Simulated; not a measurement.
# 2H-TaSSe monolayer in a perpendicular field

Wanted: the out-of-plane response of the 2H-TaSSe monolayer. A positive field points along +c.

Calculated with an electronic-structure code; plane-wave DFT, PBE-D3(BJ), built-in PAW, in the first sound run; inputs show where later runs differ.

**1. Starting point**

The cell holds 3 atoms: 1 Se, 1 Ta and 1 S. Its edges and angles: a = 3.405 Å, b = 3.405 Å, c = 38.225 Å, α = 90.0°, β = 90.0°, γ = 120.0°. Vacuum lies along c.

**2. Relaxing the slab**

The starting cell is a guess, so the in-plane lattice and the atoms are relaxed first, with the slab cut off from its images along the normal.

Input file input.yaml:

```yaml
crystal:
  lattice:
    - [3.405, 0.0, 0.0]
    - [-1.7025, 2.9488164999, 0.0]
    - [0.0, 0.0, 38.2245384125]
  atoms:
    - { symbol: Se, position: [0.3333333333, 0.6666666667, 0.4525888531] }
    - { symbol: Ta, position: [0.0, 0.0, 0.5028961436], spin: 1.0 }
    - { symbol: S, position: [0.3333333333, 0.6666666667, 0.5474111469] }
  periodic: [true, true, false]
magnetization:
  spin_polarized: true
kpoints:
  mp_grid: { grid: [12, 12, 1] }
hamiltonian:
  xc: pbe
  dispersion: d3bj
scf:
  occupations: { method: fermi_dirac, width: 0.05 }
  convergence: { dr2_threshold: 1.0e-09 }
relax:
  f_tol: 0.004
  max_steps: 90
  cell: {}
output:
  write_potential: true
  write_density: true
  volumetric_format: npy
```

Started as:

```console
$ dft run input.yaml --threads 4 --pin off --max-ram 6144MiB --backend cpu --events-out ev --progress --plain --runs-dir out
```

Numbers of over 12 decimals in the logs are rounded to 6 here.

Output:

```text
Warning: relax.cell: scf.convergence.dr2_threshold = 1e-9 eV is looser than the 1.6161350882e-10 eV advised for a relaxation that steers and ends on the stress (1e-10 eV for each atom of the cell: 3, times the square of relax.cell.stress_2d_tol = 0.05 N/m over 13.6 Å (the atoms' height at the walk's start and 5 Å past either face), 3.670e-2 GPa, over a crystal's default 0.05). What an SCF threshold leaves in a stress goes as its square root, and in the free energy as the threshold itself, and one threshold admits the most on a small cell: [figures from the program's tests cut] Set scf.convergence.dr2_threshold to 1.6161350882e-10 eV or tighter. [rest of the remark cut]
Engine: dft, x86_64-unknown-linux-gnu
Pseudopotentials: kind: paw
Pseudopotential: Se, paw, valence charge 16, recommended cutoff 420 eV (normal), Se.paw
Pseudopotential: Ta, paw, valence charge 13, recommended cutoff 420 eV (normal), Ta.paw
Pseudopotential: S, paw, valence charge 6, recommended cutoff 420 eV (normal), S.paw
Functional definition: PBE
  parameter kappa = 0.804
  parameter beta = 0.066725
  exchange = pbe_x(kappa = kappa, mu = beta*pi^2/3)
  correlation = pbe_c(beta = beta)
Crystal: 3 atoms, lattice volume = 383.802 Å³
Basis set: ecut = 420 eV, 7495 PW (Γ), exchange–correlation on 48×48×512 points (8 copies of the dense FFT grid, shifted against one another)
Bands: 22, of which v1, the nominal top of the filled ones, is band 18 counted from 1 (17 counted from 0)
Symmetry: 6 space group operations
Space group: P3m1 (ITA 156), of the structure as read, at distance tolerance 7.3e-5 Å
Magnetic group: BNS 156.49 (UNI 1279), of the structure as read, at distance tolerance 7.3e-5 Å
k-points: 19 of 144 (time reversal used)
Non-local potential: Se, projectors of the file, l = 0: 2, l = 1: 2, l = 2: 3, l = 3: 1
Non-local potential: Ta, projectors of the file, l = 0: 3, l = 1: 2, l = 2: 2, l = 3: 1
Non-local potential: S, projectors of the file, l = 0: 2, l = 1: 2, l = 2: 2
PAW form: soft (Blöchl's): semilocal exchange-correlation on the pseudo side does not see the compensation charge
PAW one-centre angular grid: Se, 590 points (default); XC on 64 Gauss nodes
PAW one-centre angular grid: Ta, 590 points (default); XC on 64 Gauss nodes
PAW one-centre angular grid: S, 110 points (default); XC on 64 Gauss nodes
Initial density: superposition of atomic densities (neutral atoms: chi_scale 0, normalization atom)
Starting moments: Σ|m| = 1 μB on 1 of 3 sites
Initial wavefunctions: pseudopotential atomic-orbital guess
Functional: x = pbe(κ = 0.804, μ = 0.219515), c = pbe(β = 0.066725)
SCF iter   1: F=—  HF=-16306.978435 eV  |F-HF|=—  |Δ(HF+E_count)|=         —  Δρ=9.67e-3 (↑9.67e-3 ↓7.96e-3)  dr2=1.78e0  dr2_m=2.74e-2  M=0.717 μB ∫|m|=0.803 μB  β_m=0.30  ethr=3.10e-3  ⟨swp⟩=15.0  Hψ=6486  notcnv=0
Mixer restart at iter 1: flushing history
preconditioner: auto → LDOS  [metal: Δε(μ)=0.083 eV  Ē_g=8.164 eV  σ=0.050 eV  W_gap=0.35  n_scr=22 (ndim 8)  ℏωp=7.8 eV  f_vac=0.797  D(μ)=1.46/eV (n_scr^D=10)]
spin=Collinear: LDOS preconditioning applied to the charge; magnetization (m = ρ↑ − ρ↓) channel mixes plain (no charge-response kernel on spin).
SCF iter   2: F=—  HF=-16306.647489 eV  |F-HF|=—  |Δ(HF+E_count)|=   3.31e-1  Δρ=6.38e-3 (↑6.38e-3 ↓5.25e-3)  dr2=6.74e-1  dr2_m=1.42e-2  M=0.715 μB ∫|m|=0.786 μB  β_m=0.51  ethr=3.10e-3  ⟨swp⟩=3.0  Hψ=1569  notcnv=0
SCF iter   3: F=—  HF=-16306.526631 eV  |F-HF|=—  |Δ(HF+E_count)|=   1.21e-1  Δρ=1.82e-3 (↑1.72e-3 ↓1.82e-3)  dr2=2.38e-2  dr2_m=1.72e-3  M=0.697 μB ∫|m|=0.734 μB  β_m=0.68  ethr=1.93e-3  ⟨swp⟩=3.7  Hψ=1778  notcnv=0
SCF iter   4: F=—  HF=-16306.538396 eV  |F-HF|=—  |Δ(HF+E_count)|=         —  Δρ=9.98e-4 (↑9.98e-4 ↓5.10e-4)  dr2=4.26e-3  dr2_m=1.59e-3  M=0.626 μB ∫|m|=0.646 μB  β_m=0.68  ethr=6.80e-5  ⟨swp⟩=3.4  Hψ=2045  notcnv=0
SCF iter   5: F=—  HF=-16306.538339 eV  |F-HF|=—  |Δ(HF+E_count)|=   5.68e-5  Δρ=3.87e-4 (↑3.29e-4 ↓3.87e-4)  dr2=2.04e-4  dr2_m=4.15e-4  M=0.609 μB ∫|m|=0.624 μB  β_m=0.84  ethr=1.22e-5  ⟨swp⟩=2.8  Hψ=1561  notcnv=0
SCF iter   6: F=—  HF=-16306.538867 eV  |F-HF|=—  |Δ(HF+E_count)|=   5.28e-4  Δρ=2.40e-4 (↑2.40e-4 ↓1.92e-4)  dr2=1.59e-4  dr2_m=1.53e-4  M=0.579 μB ∫|m|=0.590 μB  β_m=0.91  ethr=5.82e-7  ⟨swp⟩=3.8  Hψ=1932  notcnv=0
SCF iter   7: F=—  HF=-16306.539133 eV  |F-HF|=—  |Δ(HF+E_count)|=   2.66e-4  Δρ=1.31e-4 (↑1.31e-4 ↓1.30e-4)  dr2=3.25e-5  dr2_m=5.71e-5  M=0.548 μB ∫|m|=0.557 μB  β_m=0.95  ethr=4.55e-7  ⟨swp⟩=3.1  Hψ=1785  notcnv=0
SCF iter   8: F=—  HF=-16306.539383 eV  |F-HF|=—  |Δ(HF+E_count)|=   2.50e-4  Δρ=8.16e-5 (↑7.38e-5 ↓8.16e-5)  dr2=1.72e-5  dr2_m=1.90e-5  M=0.502 μB ∫|m|=0.510 μB  β_m=0.81  ethr=9.28e-8  ⟨swp⟩=4.1  Hψ=2064  notcnv=0
SCF iter   9: F=—  HF=-16306.539586 eV  |F-HF|=—  |Δ(HF+E_count)|=   2.03e-4  Δρ=5.07e-5 (↑5.07e-5 ↓5.03e-5)  dr2=7.38e-6  dr2_m=8.24e-6  M=0.443 μB ∫|m|=0.450 μB  β_m=0.99  ethr=4.91e-8  ⟨swp⟩=4.7  Hψ=2269  notcnv=0
SCF iter  10: F=—  HF=-16306.539696 eV  |F-HF|=—  |Δ(HF+E_count)|=   1.10e-4  Δρ=3.64e-5 (↑3.64e-5 ↓2.75e-5)  dr2=5.58e-6  dr2_m=2.87e-6  M=0.386 μB ∫|m|=0.392 μB  β_m=0.98  ethr=2.11e-8  ⟨swp⟩=4.9  Hψ=2379  notcnv=0
SCF iter  11: F=—  HF=-16306.539733 eV  |F-HF|=—  |Δ(HF+E_count)|=   3.72e-5  Δρ=1.90e-5 (↑1.90e-5 ↓1.66e-5)  dr2=2.43e-6  dr2_m=8.28e-7  M=0.345 μB ∫|m|=0.350 μB  β_m=0.93  ethr=1.59e-8  ⟨swp⟩=4.2  Hψ=2148  notcnv=0
SCF iter  12: F=—  HF=-16306.539743 eV  |F-HF|=—  |Δ(HF+E_count)|=   9.48e-6  Δρ=8.67e-6 (↑8.67e-6 ↓8.00e-6)  dr2=8.42e-7  dr2_m=1.21e-7  M=0.318 μB ∫|m|=0.323 μB  β_m=0.97  ethr=6.95e-9  ⟨swp⟩=4.4  Hψ=2182  notcnv=0
SCF iter  13: F=—  HF=-16306.539745 eV  |F-HF|=—  |Δ(HF+E_count)|=   2.11e-6  Δρ=2.82e-6 (↑2.82e-6 ↓2.67e-6)  dr2=5.45e-8  dr2_m=9.17e-9  M=0.301 μB ∫|m|=0.305 μB  β_m=0.94  ethr=2.41e-9  ⟨swp⟩=5.0  Hψ=2388  notcnv=0
SCF iter  14: F=—  HF=-16306.539745 eV  |F-HF|=—  |Δ(HF+E_count)|=   2.72e-7  Δρ=8.39e-7 (↑7.75e-7 ↓8.39e-7)  dr2=5.96e-9  dr2_m=8.29e-10  M=0.304 μB ∫|m|=0.308 μB  β_m=0.90  ethr=1.56e-10  ⟨swp⟩=4.4  Hψ=2187  notcnv=0
SCF iter  15: F=—  HF=-16306.539745 eV  |F-HF|=—  |Δ(HF+E_count)|=   3.05e-8  Δρ=2.85e-7 (↑2.66e-7 ↓2.85e-7)  dr2=5.57e-10  dr2_m=1.75e-10  M=0.304 μB ∫|m|=0.309 μB  β_m=0.88  ethr=1.70e-11  ⟨swp⟩=3.9  Hψ=2004  notcnv=0
SCF iter  16: F=-16306.539745 eV  HF=-16306.539745 eV  |F-HF|=1.43e-9  |Δ(HF+E_count)|=   5.87e-9  Δρ=1.16e-7 (↑1.07e-7 ↓1.16e-7)  dr2=3.89e-10  dr2_m=1.87e-11  M=0.304 μB ∫|m|=0.308 μB  ethr=1.59e-12  ⟨swp⟩=8.9  Hψ=6854  notcnv=0
SCF 1 converged in 16 iterations: F = -16306.539745 eV  dr2 = 3.89e-10
[...]
the starting moments were not kept: the SCF closed with an absolute magnetisation of 3.3e-6 μB, where they sum to 1 μB in size (1 site). That is at most 0.1 of that sum. Measured as dr2_m measures the in/out step, that magnetisation stands 1.3e-12 eV from none, at or under the dr2_threshold of 1.0e-9 eV: it is no larger than a step whose dr2_m would equal this threshold.
SCF 3 converged in 11 iterations: F = -16307.112699 eV  dr2 = 4.52e-11
relax step   3: F+E_penalty+E_count = -16307.11269882 eV  Δ(F+E_penalty+E_count) = -6.971e-3 eV  max|allowed force component| = 8.016e-2 eV/Å  Δτ_max = 0.0093 Å  P = +0.111 N/m  Ω = 376.603 Å³  energy of the carried Pulay correction = +1.567e-4 eV  fix = [c, alpha, beta]  reactions: c +0.000 N/m  (11 SCF iters, accepted)
[...]
relax step   4: F+E_penalty+E_count = -16307.11289156 eV  Δ(F+E_penalty+E_count) = -1.927e-4 eV  max|allowed force component| = 9.881e-3 eV/Å  Δτ_max = 0.0028 Å  P = -0.001 N/m  Ω = 376.899 Å³  energy of the carried Pulay correction = +1.502e-4 eV  fix = [c, alpha, beta]  reactions: c -0.000 N/m  (9 SCF iters, accepted)
[...]
relax step   5: F+E_penalty+E_count = -16307.11289511 eV  Δ(F+E_penalty+E_count) = -3.549e-6 eV  max|allowed force component| = 4.253e-3 eV/Å  Δτ_max = 0.0008 Å  P = +0.016 N/m  Ω = 376.910 Å³  energy of the carried Pulay correction = +1.500e-4 eV  fix = [c, alpha, beta]  reactions: c +0.000 N/m  (5 SCF iters, accepted)
[...]
relax step   6: F+E_penalty+E_count = -16307.11289473 eV  Δ(F+E_penalty+E_count) = +3.805e-7 eV  max|allowed force component| = 1.225e-4 eV/Å  Δτ_max = 0.0001 Å  P = -0.003 N/m  Ω = 376.979 Å³  energy of the carried Pulay correction = +1.484e-4 eV  fix = [c, alpha, beta]  reactions: c -0.000 N/m  (6 SCF iters, accepted)
Initial wavefunctions: pseudopotential atomic-orbital guess (no wavefunctions were taken with the density)
iter 1 solved again at ethr=1.38e-7 eV; its pass at ethr=3.10e-3 eV (dr2=4.84e-5 eV) is discarded
SCF iter   1: F=—  HF=-16307.112724 eV  |F-HF|=—  |Δ(HF+E_count)|=         —  Δρ=4.22e-6 (↑4.20e-6 ↓4.22e-6)  dr2=3.19e-8  dr2_m=4.09e-11  M=-0.000 μB ∫|m|=0.000 μB  β_m=0.65  ethr=1.38e-7  ⟨swp⟩=6.5  Hψ=10664  notcnv=0
preconditioner: auto → LDOS  [metal: Δε(μ)=0.099 eV  Ē_g=8.514 eV  σ=0.050 eV  W_gap=0.46  n_scr=18 (ndim 8)  ℏωp=7.9 eV  f_vac=0.812  D(μ)=2.41/eV (n_scr^D=12)]
spin=Collinear: LDOS preconditioning applied to the charge; magnetization (m = ρ↑ − ρ↓) channel mixes plain (no charge-response kernel on spin).
SCF iter   2: F=—  HF=-16307.112727 eV  |F-HF|=—  |Δ(HF+E_count)|=   2.88e-6  Δρ=1.53e-6 (↑1.52e-6 ↓1.53e-6)  dr2=6.94e-9  dr2_m=2.82e-11  M=-0.000 μB ∫|m|=0.000 μB  β_m=0.53  ethr=9.11e-11  ⟨swp⟩=4.4  Hψ=2426  notcnv=0
SCF iter   3: F=—  HF=-16307.112727 eV  |F-HF|=—  |Δ(HF+E_count)|=   5.60e-9  Δρ=5.99e-7 (↑5.92e-7 ↓5.99e-7)  dr2=6.52e-10  dr2_m=1.76e-11  M=-0.000 μB ∫|m|=0.000 μB  β_m=0.61  ethr=1.98e-11  ⟨swp⟩=3.9  Hψ=1847  notcnv=0
SCF iter   4: F=-16307.112727 eV  HF=-16307.112727 eV  |F-HF|=1.04e-9  |Δ(HF+E_count)|=   2.75e-9  Δρ=9.93e-8 (↑9.93e-8 ↓9.21e-8)  dr2=2.23e-11  dr2_m=7.72e-12  M=-0.000 μB ∫|m|=0.000 μB  ethr=1.86e-12  ⟨swp⟩=11.9  Hψ=6762  notcnv=0
the starting moments were not kept: the SCF closed with an absolute magnetisation of 3.6e-5 μB, where they sum to 1 μB in size (1 site). That is at most 0.1 of that sum. Measured as dr2_m measures the in/out step, that magnetisation stands 1.7e-10 eV from none, at or under the dr2_threshold of 1.0e-9 eV: it is no larger than a step whose dr2_m would equal this threshold.
SCF 7 converged in 4 iterations: F = -16307.112727 eV  dr2 = 2.23e-11
relax step   7: F+E_penalty+E_count = -16307.11272674 eV  Δ(F+E_penalty+E_count) = +1.680e-4 eV  max|allowed force component| = 1.714e-4 eV/Å  Δτ_max = 0.0000 Å  P = -0.002 N/m  Ω = 376.979 Å³  fix = [c, alpha, beta]  reactions: c -0.000 N/m  stress off target by 2.12e-3 N/m on what of the cell is left free  SCF on the basis re-selected at this cell (its energy is not comparable with the rows above)  (4 SCF iters)
basis re-selected at this cell: Δ(F+E_penalty+E_count) = +1.680e-4 eV, ΔP = +0.000 N/m vs the last step (what re-selecting the basis moved, of the pressure what is left beyond the Pulay correction that the steps carried, after the strain that the cell walked since its last selection, with what the two solves' SCF thresholds leave and, on support functions, any second-order correction that the steps lacked; it is no m [...]
WARN: The input density's exchange-correlation potential varies sharply where the density is thin. Do not read a vacuum level from v_tot or v_xc, or from such a field of the output density. On a cell that repeats whose density bears no net charge and no dipole along the vacuum's axis use v_es (v_loc + v_h of the components); under efield.dipole_correction with no amplitude use v_es + v_field, which holds any external [...]
SCF converged after 4 iterations
Magnetization: -0.0000 μB (17.5000 up, 17.5000 down)
Absolute magnetization: 0.0000 μB (∫|ρ↑−ρ↓|, with the PAW one-centre terms)
Spin contamination: 0.0000 ħ² per cell (⟨S²⟩ above its minimum at these occupations)
Per-site moments (μB) at R_I (Å): [(-6.23825773060055e-7, 1.074468), (-1.551317538083856e-5, 1.017688), (-1.848642216644486e-6, 1.017688)]
Free energy (F): -16307.112727 eV
Harris-Foulkes:  -16307.112727 eV  (|F-HF|=1.04e-9)
Internal energy: -16307.092538 eV  (E = F + TS)
E sigma→0 (E₀):  -16307.102632 eV
Entropy (-TS):   -0.020189 eV (-6.730 meV/atom)
Fermi energy:    -5.574114 eV
--- Per-component energies (eV) ---
  E_band       = -1096.318866
  E_kinetic    = 592.163291
  E_local      = -93629.582421  (includes V_loc(G=0)·N_el)
  E_nonlocal   = -553.156900
  E_hartree    = 46391.821714
  E_xc         = -420.415901
  E_vxc        = -390.470756  (∫ρ·V_xc dr)
  E_paw        = -10908.113365  (= ΣΔE_a)
  E_vpaw       = 101.085250  (= ΣTr[D̂ρ^β])
  E_aug_tail   = -0.000441  (compensation charges beyond the density's cutoff)
  E_ewald      = 42221.096292
  E_disp       = -0.904807  (pairwise vdW)
  E_smearing   = -0.020189  (= −TS)
  E_closure    = -0.000000  (closes the sum)
  Σ components = -16307.112727   (vs F -16307.112727, Δ=0.00e0)
--- Forces (eV/Å), atoms counted from 1 ---
  atom   1  Se     0.00000000    -0.00000000    -0.00014985
  atom   2  Ta     0.00000000    -0.00000000    -0.00002094
  atom   3  S     -0.00000000    -0.00000000     0.00017173
  max |Σ_I F_I| component: 9.33e-7 eV/Å
--- 2D stress c σ (N/m, compression-positive) ---
       -0.002120      -0.000000      -0.000000
       -0.000000      -0.002120       0.000000
       -0.000000       0.000000      -0.000000
  P = ½ c Tr σ = -0.0021 N/m
--- Band table (eV; the first three rows and the last of 38) ---
  k-point 0 ↑: bands = [... 14 lower, -7.2964, -6.4301, -6.4301, -4.7084, -2.3095, -2.3095, -2.2043, -2.2043]
  k-point 1 ↑: bands = [... 14 lower, -7.4231, -6.5576, -6.5162, -4.7911, -2.5331, -2.3419, -2.2912, -2.1028]
  k-point 2 ↑: bands = [... 14 lower, -7.8719, -6.7872, -6.7011, -5.1111, -2.8508, -2.4574, -2.2991, -1.6331]
  k-point 18 ↓: bands = [... 14 lower, -9.0314, -8.3837, -7.3710, -4.9420, -3.2888, -1.6310, -1.1319, 0.0499]
  the weakly bound empty levels are not read free of the cell's end (no_gap_told)
--- Relaxed structure (6 steps of the walk, 6 accepted, 1 SCFs on fresh bases) ---
  F+E_penalty+E_count = -16307.11272674 eV   max|allowed force component| = 1.714e-4 eV/Å   (the final SCF, on the basis selected at the relaxed cell)
  cell:  # Å, volume = 376.9791 Å³
    - [3.374599, 0, 0]
    - [-1.687300, 2.922489, 0]
    - [0, 0, 38.2245384125]
  atoms:
    - { symbol: Se, position: [0.333333, 0.666667, 0.457615] }
    - { symbol: Ta, position: [0, -3.700743415524895e-17, 0.502843] }
    - { symbol: S, position: [0.333333, 0.666667, 0.542438] }
```

Wall time 52 s (4 threads of Intel Xeon Platinum 8375C at 2.90GHz (Ice Lake), shared host); peak memory 0.92 GiB; 3.3 min of CPU time.

Step by step:

```csv
step,energy less that of the first step (eV),largest force component (eV/Å),volume (Å³)
1,0.0000,2.6002,383.80
2,-0.5660,0.3888,381.17
3,-0.5730,0.0802,376.60
4,-0.5731,0.0099,376.90
5,-0.5732,0.0043,376.91
6,-0.5732,0.0001,376.98
7*,-0.5730,0.0002,376.98
```

Relaxation steps marked * repeat the geometry before them on a plane-wave basis chosen anew for their cell, so energy and pressure can jump there.

The run keeps the 6 symmetry operations that it works with, so distortions that break them were not tested.

```csv
cell as run,before,after,change
a (Å),3.405,3.375,-0.9 %
b (Å),3.405,3.375,-0.9 %
```

The atoms that moved most (Å, along periodic axes as changes of fractional coordinates times the final cell, across vacuum about the mean position):

```csv
atom,dx,dy,dz,length
Se1,0.000,0.000,0.192,0.192
S3,0.000,0.000,-0.190,0.190
```

The relaxed structure:

```xyz
3
Lattice="3.3746 0.0000 0.0000 -1.6873 2.9225 0.0000 0.0000 0.0000 38.2245" Properties=species:S:1:pos:R:3
Se    0.0000    1.9483   17.4921
Ta    0.0000    0.0000   19.2209
S     0.0000    1.9483   20.7345
```

This step gave:

```yaml
energy_at_zero_smearing: -16307.1026 eV
```

The lattice constant a goes from 3.405 to 3.375 Å.

(Continued in part 2 of 3.)

[Logs are printed without paths, hosts, clocks, repeated set-up lines and the standing remarks that a program may print on its own settings, such as how far it seeks lower states.]

[Hosts, paths, dates, database ids (printed as entryN), source tags and the programs' standing remarks are cut or masked in the printed files.]

[Maps of the electrostatic potential energy from the program leave out the sawtooth potential of an applied field or a dipole correction, so their vacuum need not be flat; planar profiles and work functions include it.]
